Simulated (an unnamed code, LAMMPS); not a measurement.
# Glassy 63SiO2-14B2O3-11Na2O-11CaO (mol %) (111 atoms): a short ab initio trajectory, part 2 of 2

How do the atoms of glassy 63SiO2-14B2O3-11Na2O-11CaO (mol %) (111 atoms) move, and what local order do they keep?

unnamed code; Kohn-Sham DFT, PBE, PAW (set soft_2), plane waves.

The cell: 22 Si, 10 B, 8 Na, 4 Ca and 67 O. The quench rate of 10 K/ps far exceeds what a furnace or splat quench reaches. The starting topology of bonds comes from the classical model. Only the Γ point is sampled, in a cell whose shortest periodic width is 11 Å.

So far, density (g/cm³): step 5 (distances and neighbours late in the run) 2.44.

### 6. Single point at the last frame

The last frame is solved once more, with the analyses that the dynamics left out.

File input.yaml:

```yaml
crystal:
  lattice:
    - [11.33655, 0.0, 0.0]
    - [0.0, 11.33655, 0.0]
    - [0.0, 0.0, 11.33655]
  atoms:
    - { symbol: Si, position: [0.12531, 0.49249, 0.19743] }
    - { symbol: Si, position: [0.53098, 0.80875, 0.79573] }
    - { symbol: Si, position: [0.56578, 0.46185, 0.43867] }
    - { symbol: Si, position: [0.62144, 0.04228, 0.92211] }
    - { symbol: Si, position: [0.00785, 0.56038, 0.73871] }
    - { symbol: Si, position: [0.8559, 0.13034, 0.23438] }
    - { symbol: Si, position: [0.25957, 0.22603, 0.96386] }
    - { symbol: Si, position: [0.7215, 0.70299, 0.38306] }
    - { symbol: Si, position: [0.03119, 0.16306, 0.90037] }
    - { symbol: Si, position: [0.92022, 0.07631, 0.66877] }
    - { symbol: Si, position: [0.45898, 0.3337, 0.61137] }
    - { symbol: Si, position: [0.56117, 0.31269, 0.20774] }
    - { symbol: Si, position: [0.87452, 0.48558, 0.96073] }
    - { symbol: Si, position: [0.94921, 0.70709, 0.23257] }
    - { symbol: Si, position: [0.2992, 0.56269, 0.38837] }
    - { symbol: Si, position: [0.19246, 0.87796, 0.03716] }
    - { symbol: Si, position: [0.25676, 0.53538, 0.64142] }
    - { symbol: Si, position: [0.37279, 0.73397, 0.19005] }
    - { symbol: Si, position: [0.62811, 0.41494, 0.97687] }
    - { symbol: Si, position: [0.13705, 0.08698, 0.48099] }
    - { symbol: Si, position: [0.46963, 0.61474, 0.98801] }
    - { symbol: Si, position: [0.88467, 0.95062, 0.88862] }
    - { symbol: B, position: [0.11387, 0.76747, 0.8443] }
    - { symbol: B, position: [0.4979, 0.24589, 0.85717] }
    - { symbol: B, position: [0.38159, 0.04474, 0.47316] }
    - { symbol: B, position: [0.9757, 0.31713, 0.11076] }
    - { symbol: B, position: [0.85792, 0.73112, 0.0064] }
    - { symbol: B, position: [0.56127, 0.86239, 0.26072] }
    - { symbol: B, position: [0.64451, 0.05709, 0.16221] }
    - { symbol: B, position: [0.27105, 0.47203, 0.00924] }
    - { symbol: B, position: [0.04323, 0.9423, 0.26058] }
    - { symbol: B, position: [0.3041, 0.77588, 0.73617] }
    - { symbol: Na, position: [0.84151, 0.76671, 0.66616] }
    - { symbol: Na, position: [0.24124, 0.86499, 0.35552] }
    - { symbol: Na, position: [0.70232, 0.56553, 0.65658] }
    - { symbol: Na, position: [0.02485, 0.3393, 0.51688] }
    - { symbol: Na, position: [0.87192, 0.95412, 0.42508] }
    - { symbol: Na, position: [0.75543, 0.22505, 0.75913] }
    - { symbol: Na, position: [0.82974, 0.44637, 0.27549] }
    - { symbol: Na, position: [0.60971, 0.88611, 0.56434] }
    - { symbol: Ca, position: [0.37851, 0.04234, 0.14976] }
    - { symbol: Ca, position: [0.61979, 0.15248, 0.4411] }
    - { symbol: Ca, position: [0.36841, 0.05231, 0.73419] }
    - { symbol: Ca, position: [0.25794, 0.25912, 0.28622] }
    - { symbol: O, position: [0.8453, 0.82181, 0.92664] }
    - { symbol: O, position: [0.35031, 0.06814, 0.35768] }
    - { symbol: O, position: [0.58102, 0.16776, 0.21876] }
    - { symbol: O, position: [0.44069, 0.85831, 0.22912] }
    - { symbol: O, position: [0.65274, 0.37062, 0.11251] }
    - { symbol: O, position: [0.90644, 0.75545, 0.11143] }
    - { symbol: O, position: [0.59865, 0.55398, 0.9797] }
    - { symbol: O, position: [0.29061, 0.95426, 0.98555] }
    - { symbol: O, position: [0.42329, 0.33847, 0.19499] }
    - { symbol: O, position: [0.0197, 0.26967, 0.00072] }
    - { symbol: O, position: [0.62324, 0.37385, 0.34] }
    - { symbol: O, position: [0.02735, 0.08389, 0.5775] }
    - { symbol: O, position: [0.43092, 0.5087, 0.40189] }
    - { symbol: O, position: [0.91623, 0.43847, 0.08567] }
    - { symbol: O, position: [0.91479, 0.9331, 0.74602] }
    - { symbol: O, position: [0.77184, 0.78785, 0.47958] }
    - { symbol: O, position: [0.7609, 0.09022, 0.13297] }
    - { symbol: O, position: [0.57902, 0.41973, 0.576] }
    - { symbol: O, position: [0.29499, 0.65387, 0.72194] }
    - { symbol: O, position: [0.65502, 0.57935, 0.43634] }
    - { symbol: O, position: [0.83089, 0.61946, 0.96857] }
    - { symbol: O, position: [0.2398, 0.59856, 0.51333] }
    - { symbol: O, position: [0.13178, 0.92083, 0.16887] }
    - { symbol: O, position: [0.07501, 0.35704, 0.1891] }
    - { symbol: O, position: [0.04378, 0.69182, 0.78501] }
    - { symbol: O, position: [0.54647, 0.94939, 0.8387] }
    - { symbol: O, position: [0.45121, 0.2735, 0.48662] }
    - { symbol: O, position: [0.27467, 0.03931, 0.5525] }
    - { symbol: O, position: [0.16736, 0.1695, 0.85316] }
    - { symbol: O, position: [0.80938, 0.1369, 0.36927] }
    - { symbol: O, position: [0.08979, 0.80829, 0.95826] }
    - { symbol: O, position: [0.09264, 0.98948, 0.3832] }
    - { symbol: O, position: [0.38337, 0.19076, 0.89744] }
    - { symbol: O, position: [0.98789, 0.03488, 0.94913] }
    [... 27 atom lines left out ...]
    - { symbol: O, position: [0.2367, 0.36861, 0.95543] }
    - { symbol: O, position: [0.12805, 0.49553, 0.68712] }
    - { symbol: O, position: [0.4842, 0.02305, 0.52853] }
    - { symbol: O, position: [0.20659, 0.83024, 0.77983] }
    - { symbol: O, position: [0.20212, 0.53783, 0.08816] }
    - { symbol: O, position: [0.40831, 0.83248, 0.71742] }
kpoints:
  mp_grid: { grid: [1, 1, 1] }
hamiltonian:
  xc: pbe
scf:
  occupations: { method: fermi_dirac, width: 0.025 }
output:
  forces: true
  stress: true
  populations: true
  dos:
    method: { smearing: { sigma: 0.1 } }
    de: 0.1
    projected: { site_lists: { B: [B], Ca: [Ca], Na: [Na], O: [O], Si: [Si] } }
  eigenvalues: true
  write_density: true
  write_potential: true
  volumetric_format: npy
  elf: true
```

Started as:

```
> dft run input.yaml --threads 4 --pin off --max-ram 8192MiB --backend cpu --events-out ev --progress --plain --runs-dir out
```

It took 30 s on 4 threads of Arm Neoverse V1, shared host; peak memory 2 GiB; 1.9 min of CPU time.

The run gave:

- free energy: -72837.3948 eV
- free energy per atom: -656.1927 eV/atom
- SCF cycles: 9
- pressure: 0.003472 GPa
- r.m.s. force component: 0.8964 eV/Å
- longest force: 4.366 eV/Å
- Fermi energy: 5.474 eV
- gap (highest filled to lowest empty level): 3.286 eV
- spilling of the projection: 0.01125

Length of the force by element:

```
element  coordination  atoms  mean length of the force (eV/Å)  spread  least   most
      B           all     10                             1.73   0.672  0.757   3.03
     Ca           all      4                            0.632   0.178  0.399  0.866
     Na           all      8                            0.468   0.260   0.13  0.841
      O           all     67                             1.19   0.578  0.220   2.68
     Si           all     22                             2.06   0.906  0.722   4.37
```

Löwdin charges by element (they lack the spilled electrons, 0.064 e an atom on average):

```
element  coordination  atoms  mean charge (e)  spread  least    most
      B           all     10            0.604  0.0594  0.484   0.679
     Ca           all      4             1.77  0.0098   1.76    1.79
     Na           all      8            0.822   0.016  0.804   0.846
      O           all     67           -0.747   0.131  -1.01  -0.424
     Si           all     22             1.70  0.0513   1.60    1.80
```

Density of states as counts of states in windows of 1 eV (from the Fermi level), total and the larger projections:

```
from (eV)  to (eV)  total   O p  Si p
      -18      -17    4.0   0.1   0.5
      -17      -13    0.0   0.0   0.0
      -13      -12    3.2   2.2   0.1
      -12      -11   14.5   9.9   0.6
      -11      -10   17.3  11.9   1.1
      -10       -9   22.7  16.2   2.4
       -9       -8   30.0  22.0   3.9
       -8       -7   32.3  24.1   3.6
       -7       -6   40.2  32.5   2.7
       -6       -5   64.0  55.6   2.9
       -5       -4   72.5  66.9   1.8
       -4       -3   66.3  62.6   1.2
       -3       -2   33.2  31.6   0.6
       -2       -1    5.7   5.5   0.1
       -1        1    0.0   0.0   0.0
        1        2    2.0   0.1   0.0
        2        3    2.9   0.3   0.2
        3        4   24.5   2.6   2.2
        4        5   36.3   3.1   5.2
```

Between -26 and -18 eV lie 202 more states.

The levels nearest the highest filled one (over half full), pooled over k-points and spins:

```
level less the highest filled one (eV)  occupation
                                -0.660           2
                                -0.514           2
                                -0.375           2
                                -0.312           2
                                -0.213           2
                                     0           2
                                  3.29           0
                                  4.35           0
                                  4.68           0
                                  4.87           0
                                  4.90           0
                                  5.02           0
```

Valence density in the bc plane at fractional x = 0.257, with atoms of Si and B and Na and Ca and O within 0.2 Å of it. It is the smooth field of the valence electrons, not physical close to the nuclei.

Ten steps, logarithmic in the rise over the least value, from '_' (0 e/Å³) to '@' (12 e/Å³), each cell a mean:
```
==::......::....::==**##%%**==----::..____________....::==**####
::..__....::::::::--++####++--::::....________________..::--====
..____..::::--::::::--====--..______________________............
______..::::::....____....______________________..::----::..____
________........______________________..::::::::--==++++--..____
__________________________________..::--++++==--==++**++--..____
____________________________......::--++**##++==--====--::..____
__..______________________..::::::..--==++++==--::::::..________
::--::..________________....::::....::----::....______________..
++**++--..________________....::::--====--..________________..--
##%%##++::__________________....::==**##++--..______________::==
******==::..__________________..::++##%%##==..______________..--
::----::..........____________..::==**##++--..________________..
..................__________....::----==--::..______..----..____
....::..........::....__..::--====--::::::::::......++%%%%++..__
..::::::....--++**++--..::==****++==::::--====--::::##@@@@**::__
__........::++##%%##++::::==****++--::::--======::..--****--..__
__________::++##%%##++::..::====--::......::--::....__....______
__________..--==++++--..__..........______..........____________
______..::----::::..__________........____..::------::......____
____..::++****++::..________..::--==--::....--**##**==::......__
......--**%%%%**--..______..::--++++==::..::==##%%##++--::::::..
::....::++####++--::..::::::--==++++==::....--++****==----======
==::....--====--::--==++++++==--==--::..____..::----::::==**##**
```
Columns run along b (11.3 Å), rows up along c (11.3 Å). Atoms in or near the plane, at fractional coordinates: Si at (0.23, 0.96), Si at (0.54, 0.64), B at (0.47, 0.01), Na at (0.86, 0.36), Ca at (0.26, 0.29), O at (0.60, 0.51), O at (0.76, 0.10), O at (0.18, 0.09).

Electrostatic potential energy in the bc plane at fractional x = 0.257, with atoms of Si and B and Na and Ca and O within 0.2 Å of it. With pseudopotentials it is smooth inside the atoms' cores, unlike the true potential.

Values in eV, 13 rows by 16 columns, each cell a mean:
```
  7   8 -10 -43 -31 -26 -28 -15  -3   8  10   9   8   5  -1 -15
  9   8   4  -6  -1   5   6   9   9  10   9   8   8   8  10  10
  5   5   7   8   9  10  10   9   8   9   6   5  -4 -10   7   8
  3   3   6   8   9  10   9   2 -11  -7 -23  -7 -17  -5   7   6
  6   6   8   9   9   9   7 -13 -44 -30   0   6   4   6   8   8
-30 -13   9  10  10   9   7   0 -17 -22  -1   9   8   8   9   6
 -7  -1   8  10  10   9   8   6  -1 -33 -10   8   8   6   7   7
  8   7   8   7   6   7   8   3 -20 -29  -1   7   5  -9  -8   6
  9   9   5 -16 -28  -5   2 -23 -16 -17  -1   1   3 -27 -26   4
  8   7   3 -26 -40 -10   5  -1   4   5   6   5   5   3   3   7
  5   6   5   1   0   5   7   7   7   8   8   5   3   7   7   7
  7   7 -25 -23   8   9   7   3  -5   5   9 -11 -34  -3   0   5
  7   9  -7 -25  -9   2  -5 -35 -17   6  10   5  -5  -7 -16 -13
```
Columns run along b (11.3 Å; values clipped at the 3rd and 97th percentile), rows up along c (11.3 Å). Atoms in or near the plane, at fractional coordinates: Si at (0.23, 0.96), Si at (0.54, 0.64), B at (0.47, 0.01), Na at (0.86, 0.36), Ca at (0.26, 0.29), O at (0.60, 0.51), O at (0.76, 0.10), O at (0.18, 0.09).

Mean Löwdin charges: B +0.60, Ca +1.77, Na +0.82, O -0.75, Si +1.70 e (they miss 1.1 % of the electrons, so they add up to more than the cell's charge).

Local excerpt of 11 atoms (numbers count through the whole input) about Si16, which bears the longest force; x, y, z are measured from there.

```
atom      x      y      z  distance (Å)  bonds  Löwdin charge (e)     Fx     Fy  Fz (eV/Å)
Si16   0.00   0.00   0.00          0.00      4               1.66  -1.18  -2.00       3.70
 O52   1.11   0.86  -0.59          1.53      2              -0.93   1.25   1.80      -1.03
 O75  -1.16  -0.79  -0.89          1.67      2              -0.56   0.64  -0.67      -1.66
 O67  -0.69   0.49   1.49          1.71      3              -0.67   0.67   0.20      -0.14
 O99   0.86  -1.34   0.67          1.73      2              -0.79   0.13   0.53       0.39
 B23  -0.89  -1.25  -2.19          2.67      3               0.67   0.68   1.85      -0.30
O109   0.16  -0.54  -2.92          2.97      2              -0.42  -0.88   0.08       0.77
 O78  -2.32   1.78  -1.00          3.09      2              -0.76  -0.22  -1.10       0.05
Ca41   2.11   1.86   1.28          3.09      6               1.77   0.54   0.32      -0.37
 B31  -1.69   0.73   2.53          3.13      4               0.56  -1.21   0.77      -0.59
Si18   2.04  -1.63   1.73          3.14      4               1.73  -0.94   0.22      -1.25
```

The column of bonds counts only the pairs O-Si within 2.12 Å, O-B within 1.83 Å, O-Na within 3.08 Å, O-Ca within 2.88 Å; other neighbours, such as metal atoms beside each other in a compound, aren't counted, and periodic images can show an atom twice.

### 7. Results

```json
{
  "mean temperature, second half": "375.2 K",
  "temperature swing, second half": "35 K",
  "slope of the conserved energy against time, by least squares": "-0.2656 meV/atom/ps",
  "free energy per atom": "-656.1927 eV/atom",
  "pressure": "0.003472 GPa",
  "r.m.s. force component": "0.8964 eV/Å",
  "gap (highest filled to lowest empty level)": "3.286 eV",
  "wall time of the 3 DFT runs": "37 min"
}
```

Over the second half of 214 fs the temperature averages 375 K with swings of 35 K r.m.s. The conserved energy stays within 0.10 meV/atom, peak to peak. The mean temperature of 375 K lies well off the 300 K of the input, so the thermostat hasn't yet brought the run to equilibrium. The run spans 0.21 ps, too short for its means to be equilibrium values. 82 % of the oxygens bridge two formers (Si and B) and 18 % are non-bridging. Between filled and empty levels lie 3.29 eV (at Γ alone); a semilocal functional tends to put such gaps too low. In a disordered cell it changes from sample to sample, and tail or defect levels can set it.

**Limits.** The pressure of a single frame lacks the kinetic term, about 0.39 GPa here.

[Logs are printed without paths, hosts, clocks, repeated set-up lines and the standing remarks that a program may print on its own settings, such as how far it seeks lower states.]

[Hosts, paths, dates, database ids (printed as entryN), source tags and the programs' standing remarks are cut or masked in the printed files.]
